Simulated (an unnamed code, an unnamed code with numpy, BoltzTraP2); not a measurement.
# Cu3OF (invented, antiperovskite type): band edges, effective masses and transport, part 2 of 2

Aim: where do the bands of Cu3OF (invented, antiperovskite type) have their extrema, how heavy are electrons and holes, and what Seebeck coefficient follows?

unnamed code; DFT LDA, scalar-relativistic, plane waves, PAW.

So far, gap on the ground-state mesh (eV): step 3 (rough relaxation) 0.162; step 4 (relaxation) 0.161; step 5 (tighter thresholds) 0.162. The relaxed cell has a = 3.790 Å (conventional setting).

### 6. Band mesh and path

Transport needs the bands over the whole zone. They are solved at fixed density on 14×14×14 points, with empty bands.

input.yaml

```yaml
crystal:
  lattice:
    - [3.7898653486, 0.0, 0.0]
    - [0.0, 3.7898653486, 0.0]
    - [0.0, 0.0, 3.7898653486]
  atoms:
    - { symbol: F, position: [0.0, 0.0, 0.0] }
    - { symbol: O, position: [0.5, 0.5, 0.5] }
    - { symbol: Cu, position: [0.5, 0.5, 0.0] }
    - { symbol: Cu, position: [0.5, 0.0, 0.5] }
    - { symbol: Cu, position: [0.0, 0.5, 0.5] }
kpoints:
  mp_grid: { grid: [10, 10, 10] }
  band_path:
    path:
      - [[0.0, 0.0, 0.0], [0.0, 0.5, 0.0], [0.5, 0.5, 0.0], [0.0, 0.0, 0.0], [0.5, 0.5, 0.5], [0.0, 0.5, 0.0]]
      - [[0.5, 0.5, 0.5], [0.5, 0.5, 0.0]]
    npoints: 8
hamiltonian:
  xc: lda
scf:
  occupations: { method: gaussian, width: 0.01 }
  n_extra_bands: 11
output:
  eigenvalues: true
  boltztrap: { nscf_kmesh: [14, 14, 14] }
checkpoint:
  read: start.run
  write: ck
  compress: false
  write_wavefunctions: false
  write_every: 100000
```

Run with:

```
> dft run input.yaml --threads 4 --pin off --max-ram 9216MiB --backend cpu --events-out ev --progress --plain --runs-dir out
```

Numbers of over 12 decimals in the logs are rounded to 6 here.

What it wrote:

```text
[...]
Crystal: 5 atoms, lattice volume = 54.434 Å³
Basis set: ecut = 420 eV, 1045 PW (Γ)
Bands: 46, of which v1, the nominal top of the filled ones, is band 35 counted from 1 (34 counted from 0)
Symmetry: 48 space group operations
[...]
k-points: 56 of 1000
[...]
SCF iter   6: F=-21012.759396 eV  HF=-21012.759396 eV  |F-HF|=3.64e-12  |Δ(HF+E_count)|=  3.64e-12  Δρ=2.49e-8  dr2=1.56e-13  ethr=1.00e-12  ⟨swp⟩=1.0  Hψ=5376  notcnv=0
SCF 1 converged in 6 iterations: F = -21012.759396 eV  dr2 = 1.56e-13
[...]
NSCF: frozen V_eff on 50 k-points
[...]
SCF converged after 6 iterations
Free energy (F): -21012.759396 eV
[...]
Internal energy: -21012.759396 eV  (E = F + TS)
E sigma→0 (E₀):  -21012.759396 eV
Fermi energy:    12.240379 eV
[...]
--- Band table (eV; the first three rows and the last of 56) ---
  k-point 0: bands = [... 31 lower, 10.9347, 10.9347, 10.9347, 10.9741, 12.3211, 17.6590, 17.6590, 19.8512, ... 7 higher]
  k-point 1: bands = [... 31 lower, 10.9174, 10.9174, 10.9348, 10.9470, 12.4346, 17.3395, 17.7171, 19.8735, ... 7 higher]
  k-point 2: bands = [... 31 lower, 10.8664, 10.8664, 10.8675, 10.9349, 12.7698, 16.7146, 17.8975, 19.9476, ... 7 higher]
  k-point 55: bands = [... 31 lower, 10.8877, 12.1590, 12.1590, 12.1590, 15.7765, 15.7765, 15.7765, 18.4896, ... 7 higher]
```

Run time: 4.9 s. Hardware: 4 threads of Intel Xeon Platinum 8375C at 2.90GHz (Ice Lake), shared host; peak memory 0.47 GiB; 17 s of CPU time.

The electronic bands at the labelled points (eV, zero at the Fermi level of the run; v1 is the highest filled band, c1 the lowest empty one):

```tsv
point	v4	v3	v2	v1	c1	c2	c3	c4
Γ	-1.31	-1.31	-1.31	-1.27	0.08	5.42	5.42	7.61
halfway	-1.43	-1.41	-1.41	-1.30	0.76	4.15	5.80	7.77
X	-1.56	-1.56	-1.42	-1.30	1.61	3.17	6.92	7.45
halfway	-1.57	-1.29	-1.26	-0.74	2.05	2.87	5.39	5.42
M	-1.55	-1.28	-0.36	-0.36	1.68	2.22	4.90	4.90
halfway	-1.51	-1.50	-1.29	-0.89	1.32	4.06	4.68	7.20
Γ	-1.31	-1.31	-1.31	-1.27	0.08	5.42	5.42	7.61
halfway	-1.32	-1.22	-0.74	-0.74	1.94	4.67	4.67	5.06
R	-1.35	-0.08	-0.08	-0.08	3.54	3.54	3.54	6.25
halfway	-1.43	-0.81	-0.70	-0.58	2.93	3.12	4.67	5.77
X	-1.56	-1.56	-1.42	-1.30	1.61	3.17	6.92	7.45
jump to R	-1.35	-0.08	-0.08	-0.08	3.54	3.54	3.54	6.25
halfway	-1.53	-0.53	-0.27	-0.27	2.63	3.79	4.36	4.36
M	-1.55	-1.28	-0.36	-0.36	1.68	2.22	4.90	4.90
```

On this path the gap is indirect, 0.16 eV, with the valence top at R and the conduction bottom at Γ. The least direct gap is 1.35 eV.

### 7. Curvature at the band edges

Central differences along 13 directions give the curvature at each extremum. Two step lengths are used, which the caption names.

input.yaml, the sections that differ from step 6:

```yaml
kpoints:
  mp_grid: { grid: [10, 10, 10] }
output:
  eigenvalues: true
  eigenstates:
    kpoints:
      - [0.0, 0.0, 0.0]
      - [0.004825406, 0.0, 0.0]
      - [0.0, 0.004825406, 0.0]
      - [0.0, 0.0, 0.004825406]
      - [0.003412078, 0.003412078, 0.0]
      - [0.003412078, -0.003412078, 0.0]
      - [0.003412078, 0.0, 0.003412078]
      - [0.003412078, 0.0, -0.003412078]
      [... 98 more points cut here ...]
# crystal, hamiltonian, scf, checkpoint: as in step 6
```

What it wrote:

```text
[...]
Crystal: 5 atoms, lattice volume = 54.434 Å³
Basis set: ecut = 420 eV, 1045 PW (Γ)
Bands: 46, of which v1, the nominal top of the filled ones, is band 35 counted from 1 (34 counted from 0)
Symmetry: 48 space group operations
[...]
k-points: 56 of 1000
[...]
SCF iter   6: F=-21012.759396 eV  HF=-21012.759396 eV  |F-HF|=3.64e-12  |Δ(HF+E_count)|=  3.64e-12  Δρ=2.49e-8  dr2=1.56e-13  ethr=1.00e-12  ⟨swp⟩=1.0  Hψ=5376  notcnv=0
SCF 1 converged in 6 iterations: F = -21012.759396 eV  dr2 = 1.56e-13
[...]
SCF converged after 6 iterations
Free energy (F): -21012.759396 eV
[...]
Internal energy: -21012.759396 eV  (E = F + TS)
E sigma→0 (E₀):  -21012.759396 eV
Fermi energy:    12.240379 eV
[...]
--- Band table (eV; the first three rows and the last of 56) ---
  k-point 0: bands = [... 31 lower, 10.9347, 10.9347, 10.9347, 10.9741, 12.3211, 17.6590, 17.6590, 19.8512, ... 7 higher]
  k-point 1: bands = [... 31 lower, 10.9174, 10.9174, 10.9348, 10.9470, 12.4346, 17.3395, 17.7171, 19.8735, ... 7 higher]
  k-point 2: bands = [... 31 lower, 10.8664, 10.8664, 10.8675, 10.9349, 12.7698, 16.7146, 17.8975, 19.9476, ... 7 higher]
  k-point 55: bands = [... 31 lower, 10.8877, 12.1590, 12.1590, 12.1590, 15.7765, 15.7765, 15.7765, 18.4896, ... 7 higher]
```

Elapsed: 4.2 s, on 4 threads; peak memory 0.47 GiB; 15 s of CPU time.

Numbers from this step:

* gap: 0.162 eV
* least direct gap at the extrema: 1.347 eV

Principal masses from central differences at 0.008 and 0.03 1/Å; none where several bands meet, where no mass tensor could be fitted or where the gap at the point is too small for a parabola. Band extrema:

```tsv
band	point	k1	k2	k3	valleys in the zone	degeneracy	E - E_VBM (eV)	direct gap there (eV)	m1 (m_e)	m2 (m_e)	m3 (m_e)	DOS mass of one valley (m_e)	conductivity mass (m_e)	non-parabolicity (1/eV)
conduction	Γ	0	0	0	1	1	0.162	1.347	0.93	0.93	0.93	0.93	0.93	-
valence	R	-0.5	-0.5	-0.5	1	3	0	3.618	-	-	-	-	-	-
```

Cartesian directions of the cell. Directional masses, by row:

```tsv
band	point	branch from the edge	offset from the edge (eV)	m along 100 (m_e)	m along 010 (m_e)	m along 001 (m_e)	m along 110 (m_e)	m along 101 (m_e)	m along 011 (m_e)	m along 111 (m_e)
conduction	Γ	1	0	0.93	0.93	0.93	0.93	0.93	0.93	0.93
valence	R	1	0	1.95	1.95	1.95	2.81	2.81	2.81	2.45
valence	R	2	0	1.95	1.95	1.95	1.94	1.94	1.94	2.45
valence	R	3	0	1.36	1.36	1.36	1.12	1.12	1.12	1.05
```

The band alignment (eV, zero at the valence-band maximum):

```tsv
	energy (eV)
conduction Γ	0.16
valence R	0.00
valence R	0.00
valence R	0.00
```

The refined gap is 0.162 eV, within a few meV of the value on the ground-state mesh. The valence top is threefold here, which spin–orbit coupling would split.

### 8. Transport from the interpolated bands

Boltzmann transport with one relaxation time: doping only moves the chemical potential, and τ drops out of the Seebeck and Hall coefficients.

This step: DFT LDA, scalar-relativistic, plane waves, PAW (unnamed code with numpy post-processing).

Numbers from this step:

```
hole density-of-states mass at 300 K     : 4.17 m_e, all valleys
electron density-of-states mass at 300 K : 0.936 m_e, all valleys; rough where light
gap used                                 : 0.162 eV
```

Rigid bands, constant relaxation time; rows that the mesh does not resolve are left out; x, y and z agree. Transport, by row, the first 40 of 48 rows:

```tsv
T (K)	doping (cm^-3, + holes)	mu - E_VBM (eV)	S x (uV/K)	sigma/tau x (1/(Ω m s))	kappa_e/tau x (W/(m K s))	S² sigma/tau x (W/(m K² s))	R_H, B along z (cm³/C)	Lorenz number (1e-8 V²/K²)	conductivity mass (m_e)	minority/majority carriers	mean S with tau ~ 1/DOS (uV/K)
300	-1.00e21	0.5501	-27.4	2.93e19	2.11e14	2.20e10	-0.00624	2.41	0.962	1.20e-10	-16.6
300	-3.00e20	0.3348	-60.3	9.10e18	6.26e13	3.30e10	-0.0208	2.29	0.929	1.70e-6	-40.7
300	-1.00e20	0.2389	-115.4	3.05e18	1.93e13	4.06e10	-0.0624	2.11	0.925	2.10e-4	-85.7
300	-3.00e19	0.1814	-196.8	9.20e17	6.18e12	3.56e10	-0.205	2.24	0.925	0.0063	-161.7
300	-1.00e19	0.1469	-254	3.35e17	4.70e12	2.16e10	-0.541	4.67	-	0.068	-239
300	-3.00e18	0.1237	-211.1	1.69e17	6.91e12	7.54e9	-0.884	13.6	-	0.37	-293.4
300	-1.00e18	0.115	-141.4	1.40e17	8.11e12	2.79e9	-0.873	19.4	-	0.71	-307
300	-1.00e17	0.111	-95.7	1.31e17	8.61e12	1.20e9	-0.805	22	-	0.97	-310.3
300	1.00e17	0.1101	-84.5	1.29e17	8.71e12	9.21e8	-0.784	22.5	-	0.97	-310.6
300	1.00e18	0.1061	-30.5	1.24e17	9.06e12	1.15e8	-0.663	24.4	-	0.72	-310.2
300	3.00e18	0.0978	94.8	1.21e17	9.27e12	1.09e9	-0.316	25.5	-	0.38	-295.9
300	1.00e19	0.0767	332	1.71e17	7.06e12	1.89e10	0.288	13.7	-	0.076	-133.5
300	3.00e19	0.0493	366.1	4.18e17	4.82e12	5.60e10	0.202	3.84	2.04	0.0095	176.7
300	1.00e20	0.0156	284.6	1.35e18	8.41e12	1.09e11	0.066	2.08	2.09	7.90e-4	219.9
300	3.00e20	-0.0205	198.9	3.99e18	2.38e13	1.58e11	0.022	1.99	2.12	6.50e-5	151.1
300	1.00e21	-0.0765	117.3	1.29e19	8.35e13	1.77e11	0.00646	2.16	2.19	2.20e-6	75.4
600	-1.00e21	0.5449	-54	2.92e19	4.03e14	8.49e10	-0.00624	2.31	0.967	1.80e-5	-33.4
600	-3.00e20	0.3239	-109.3	9.10e18	1.22e14	1.09e11	-0.0206	2.24	0.933	0.0042	-80
600	-1.00e20	0.2206	-153.6	3.43e18	8.08e13	8.09e10	-0.0525	3.93	-	0.085	-140
600	-3.00e19	0.1696	-116.4	1.97e18	1.09e14	2.67e10	-0.0744	9.25	-	0.45	-181.9
600	-1.00e19	0.1541	-74.6	1.73e18	1.23e14	9.63e9	-0.0717	11.9	-	0.77	-193.1
600	-3.00e18	0.1488	-55.8	1.67e18	1.27e14	5.20e9	-0.0685	12.7	-	0.92	-196.2
600	-1.00e18	0.1473	-50.1	1.65e18	1.29e14	4.15e9	-0.0674	13	-	0.97	-197
600	-1.00e17	0.1466	-47.5	1.65e18	1.29e14	3.72e9	-0.0669	13.1	-	1	-197.4
600	1.00e17	0.1464	-46.9	1.64e18	1.29e14	3.62e9	-0.0668	13.1	-	1	-197.5
600	1.00e18	0.1458	-44.3	1.64e18	1.30e14	3.21e9	-0.0662	13.2	-	0.97	-197.8
600	3.00e18	0.1443	-38.3	1.63e18	1.31e14	2.39e9	-0.0649	13.4	-	0.92	-198.5
600	1.00e19	0.1392	-16.6	1.59e18	1.34e14	4.36e8	-0.0597	14.1	-	0.77	-200.6
600	3.00e19	0.1254	48.6	1.54e18	1.40e14	3.65e9	-0.0409	15.1	-	0.47	-202.4
600	1.00e20	0.0881	210.9	1.87e18	1.26e14	8.32e10	0.00981	11.3	-	0.12	-160.9
600	3.00e20	0.0326	266.8	3.98e18	9.74e13	2.84e11	0.0173	4.07	2.16	0.017	28.5
600	1.00e21	-0.045	201.6	1.24e19	1.75e14	5.03e11	0.0061	2.36	2.28	0.0012	114.4
900	-1.00e21	0.5361	-78.1	2.90e19	5.82e14	1.77e11	-0.00623	2.23	0.975	0.0013	-50.2
900	-3.00e20	0.3135	-124.5	9.93e18	3.09e14	1.54e11	-0.018	3.45	-	0.072	-107
900	-1.00e20	0.2291	-96.9	5.90e18	3.99e14	5.54e10	-0.0255	7.51	-	0.41	-144.3
900	-3.00e19	0.1998	-55.5	5.10e18	4.57e14	1.57e10	-0.0247	9.95	-	0.77	-157.3
900	-1.00e19	0.1918	-40.1	4.95e18	4.73e14	7.95e9	-0.0238	10.6	-	0.92	-160.4
900	-3.00e18	0.1891	-34.4	4.90e18	4.78e14	5.79e9	-0.0234	10.8	-	0.97	-161.5
900	-1.00e18	0.1883	-32.7	4.89e18	4.79e14	5.23e9	-0.0232	10.9	-	0.99	-161.8
900	-1.00e17	0.1879	-31.9	4.88e18	4.80e14	4.98e9	-0.0232	10.9	-	1	-161.9
```

Mean of the diagonal. Table of Seebeck coefficient by p-type doping:

```tsv
p-type doping (cm^-3)	300 K (μV/K)	600 K (μV/K)	900 K (μV/K)
1.0e17	-84.5	-46.9	-31.8
1.0e18	-30.5	-44.3	-31
3.0e18	94.8	-38.3	-29.3
1.0e19	332	-16.6	-23.4
3.0e19	366	48.6	-5.7
1.0e20	285	211	58.3
3.0e20	199	267	188
1.0e21	117	202	239
```

The density of states has structure finer than the step of the table below, so its rows give means over 0.1 eV, whole bins alone (the curve runs from -1.5 to 1.66 eV). Peaks (eV: height): -1.22: 17.1.

The density of states by energy, zero at the valence-band maximum; means over each step:

energy (eV), density of states (states/eV/cell) and a bar:
```
     -1.4       11.4 ############################
     -1.3       11.1 ############################
     -1.2       12.0 ##############################
     -1.1        5.6 ##############
     -1.0        4.6 ###########
     -0.9        4.1 ##########
     -0.8        3.9 ##########
     -0.7        3.8 ##########
     -0.6        3.7 #########
     -0.5        3.7 #########
     -0.4        3.8 #########
     -0.3        3.6 #########
     -0.2        2.0 #####
     -0.1        1.1 ###
      0.0        0.2 #
      0.1        0.0 
      0.2        0.1 
      0.3        0.1 
      0.4        0.2 
      0.5        0.2 
      0.6        0.2 #
      0.7        0.3 #
      0.8        0.3 #
      0.9        0.3 #
      1.0        0.4 #
      1.1        0.4 #
      1.2        0.5 #
      1.3        0.5 #
      1.4        0.6 #
      1.5        0.7 ##
      1.6        0.8 ##
```

The hot, lightly doped rows show conduction by both carriers. Its onset is set by the gap, which a semilocal level does not get right.

Settings: bands on 14×14×14 points, 832 star functions (5 a point), sums on 88×88×88; no shift of the gap.

The thermal density-of-states mass of electrons, 0.94 mₑ, agrees with 0.93 mₑ from the curvature and the valley count.

### 9. The same bands in BoltzTraP2

A public code on the same bands checks the own sums.

This step: DFT LDA, scalar-relativistic, plane waves, PAW; rigid bands, constant relaxation time (BoltzTraP2 26.3.1).

Run with:

```
> btp2 -vv -n 4 interpolate -m 10 -e -0.1 -E 0.1 boltztrap.boltztrap
> btp2 -vv -n 4 integrate interpolation.bt2 300:801:250
```

What it wrote:

```text
[... loader messages cut ...]
INFO    │ successfully loaded a VASP calculation
INFO    │ Fermi energy: 0.449826
INFO    │ Number of independent second-order linear response tensors: 1
INFO    │ Nvalence (before BANDANA) = 70.0
INFO    │ BANDANA output
INFO    │ 20 0.302149 0.354286 True
INFO    │ 21 0.319642 0.355656 True
INFO    │ 22 0.319642 0.359541 True
INFO    │ 23 0.319642 0.361189 True
INFO    │ 24 0.335273 0.369463 True
INFO    │ 25 0.335273 0.376364 True
INFO    │ 26 0.355808 0.381405 True
INFO    │ 27 0.373680 0.389687 True
INFO    │ 28 0.379991 0.390334 True
INFO    │ 29 0.381108 0.400114 True
INFO    │ 30 0.381108 0.400114 True
INFO    │ 31 0.390556 0.401844 True
INFO    │ 32 0.392509 0.446836 True
INFO    │ 33 0.395730 0.446836 True
INFO    │ 34 0.401848 0.446836 True
INFO    │ 35 0.452791 0.579775 True
INFO    │ 36 0.531515 0.648958 True
INFO    │ Nvalence (after BANDANA chops off low and high lying bands) = 30.0
INFO    │ there are 120 irreducible k points in the input
INFO    │ 1200 irreducible k points have been requested
INFO    │ 48 unique rotations
INFO    │ 57600 total k points in the sphere
INFO    │ 1487 irreducible k points have been generated
INFO    │ the interpolation took 0.362 s
INFO    │ about to save the results to <dir>
INFO    │ saving the results took 0.245 s
INFO    │ successfully loaded a BT2 calculation
INFO    │ Fermi energy: 0.449826
INFO    │ sucessfully loaded interpolation.bt2
INFO    │ rebuilding the bands took 1.49 s
INFO    │ computing the DOS took 1.19 s
INFO    │ smoothing the DOS took 0.000596 s
INFO    │ Temperatures: [300. 550. 800.]
INFO    │ Fermi level from DFT: 0.449826
INFO    │ Refined Fermi level: 0.449697
INFO    │ Intrinsic chemical potential for each T: [0.45090624 0.45199488 0.45322179]
INFO    │ Chemical potentials: [0.32563351 0.32610794 0.32658237 0.3270568  0.32753123 0.32800566
INFO    │  ...
INFO    │ computing the FD moments took 0.201 s
INFO    │ trace output file: interpolation.trace
INFO    │ conductivity/seebeck output file: interpolation.condtens
INFO    │ Hall coefficient output file: interpolation.halltens
INFO    │ JSON output file: interpolation.btj
```

It took 7.4 s on 4 threads; peak memory 0.72 GiB.

Resolved: 1.6 or more steps of the interpolation mesh to the thermal or Fermi wavevector, and some 400 points in the thermal shell; interpolated between the rows of .condtens and .halltens to the stated doping; x, y and z agree. Transport, by row:

```tsv
T (K)	doping (cm^-3, + holes)	mu - E_VBM (eV)	S x (uV/K)	sigma/tau x (1/(Ω m s))	kappa_e/tau x (W/(m K s))	R_H xyz, B along z (cm³/C)	resolved by the mesh
300	-1.00e21	0.5499	-27.2	2.87e19	2.14e14	-0.00638	yes
300	-3.00e20	0.3341	-60.6	9.06e18	6.29e13	-0.0209	yes
300	-1.00e20	0.2388	-115.1	3.12e18	1.90e13	-0.0609	yes
300	-3.00e19	0.1817	-199.4	9.26e17	6.29e12	-0.204	yes
300	-1.00e19	0.1471	-253.1	3.38e17	4.85e12	-0.535	yes
300	-1.00e18	0.1151	-128.7	1.44e17	8.16e12	-0.807	no
300	1.00e18	0.1022	35.2	1.26e17	9.17e12	-0.404	no
300	1.00e19	0.0771	319.6	1.77e17	7.13e12	0.24	yes
300	3.00e19	0.05	362.4	4.20e17	4.99e12	0.198	yes
300	1.00e20	0.0163	283.8	1.35e18	8.45e12	0.0659	yes
300	3.00e20	-0.0198	198.2	3.99e18	2.37e13	0.022	yes
300	1.00e21	-0.076	116.7	1.28e19	8.31e13	0.00649	yes
550	-1.00e21	0.5458	-50.2	2.90e19	3.75e14	-0.00629	yes
550	-3.00e20	0.3255	-102.3	9.08e18	1.10e14	-0.0207	yes
550	-1.00e20	0.2226	-156	3.29e18	5.87e13	-0.0558	yes
550	-3.00e19	0.168	-136.4	1.67e18	7.64e13	-0.0924	yes
550	-1.00e19	0.1495	-89.1	1.38e18	8.96e13	-0.0929	no
550	-1.00e18	0.1413	-55.2	1.30e18	9.49e13	-0.0852	no
550	1.00e18	0.1395	-47.7	1.28e18	9.61e13	-0.0835	no
550	1.00e19	0.1297	0.4	1.22e18	1.01e14	-0.0674	no
550	3.00e19	0.1152	79.5	1.21e18	1.04e14	-0.0362	yes
550	1.00e20	0.0763	244	1.66e18	8.62e13	0.0216	yes
550	3.00e20	0.0227	263.8	3.92e18	7.26e13	0.019	yes
550	1.00e21	-0.0513	189.7	1.24e19	1.57e14	0.00621	yes
800	-1.00e21	0.5391	-70.9	2.89e19	5.22e14	-0.00626	yes
800	-3.00e20	0.3151	-124.2	9.46e18	2.16e14	-0.0193	yes
800	-1.00e20	0.2227	-115.3	4.87e18	2.58e14	-0.0328	yes
800	-3.00e19	0.188	-68.2	3.91e18	3.11e14	-0.0333	yes
800	-1.00e19	0.1825	-56	3.81e18	3.19e14	-0.0324	no
800	-1.00e18	0.1743	-37.3	3.67e18	3.32e14	-0.0309	no
800	1.00e18	0.1734	-34.9	3.66e18	3.33e14	-0.0306	no
800	1.00e19	0.1693	-24	3.61e18	3.38e14	-0.0293	no
800	3.00e19	0.1599	2.1	3.52e18	3.50e14	-0.0262	yes
800	1.00e20	0.1324	89	3.50e18	3.64e14	-0.0131	yes
800	3.00e20	0.0772	223	4.78e18	3.13e14	0.0061	yes
800	1.00e21	-0.013	232.5	1.23e19	2.93e14	0.00543	yes
```

Where its mesh resolves the carriers it lies within 13 µV/K of the own sums, in the mean over directions.

### 10. Outcome

```yaml
gap: 0.162 eV, indirect
valence_band_maximum: R
conduction_band_minimum: Γ
electron_masses_m: 0.93, 0.93, 0.93
hole_masses_along_100_from_the_top_branch_down_m: 1.95, 1.95, 1.36
hole_masses_along_111_from_the_top_branch_down_m: 2.45, 2.45, 1.05
seebeck_coefficient_at_300_k_n_type_1e19_cm_minus3_x_y_z: -254, -254, -254 µV/K
seebeck_coefficient_at_300_k_p_type_1e19_cm_minus3_x_y_z: 332, 332, 332 µV/K
```

What this shows: Cu3OF (invented, antiperovskite type) has an indirect gap of 0.16 eV at this level, from R to Γ. The conduction valley is nearly isotropic. The valence top is 3-fold degenerate, so holes have several branches whose masses depend on direction. At 1e20 cm⁻³ and 300 K the power factor over τ is larger for holes, by a factor of 2.7; equal relaxation times are assumed, which favours heavy bands. At low doping and high temperature, carriers excited across this gap cut the Seebeck coefficient and raise the Lorenz number. BoltzTraP2 and the finer own interpolation differ by 1 µV/K in the median over 10 shared points, 12 at most. Semilocal functionals usually give gaps that are too small, and light masses that are too light along with them. The structure was built on a prototype and is not known to exist; its stability against other structures was not tested. A zone-centre mode is imaginary: this structure is unstable and would distort. Without spin–orbit coupling the valence top is threefold; the coupling would split off one band and change the heavy-hole masses. Heavy hole masses rest on level differences of a few meV, which the changing plane-wave count disturbs at this cutoff; they can be off by a quarter.

[Launcher and loader lines and one remark on files are left out of these logs.]

[Logs are printed without paths, hosts, clocks, repeated set-up lines and the standing remarks that a program may print on its own settings, such as how far it seeks lower states.]

[Hosts, paths, dates, database ids (printed as entryN), source tags and the programs' standing remarks are cut or masked in the printed files.]
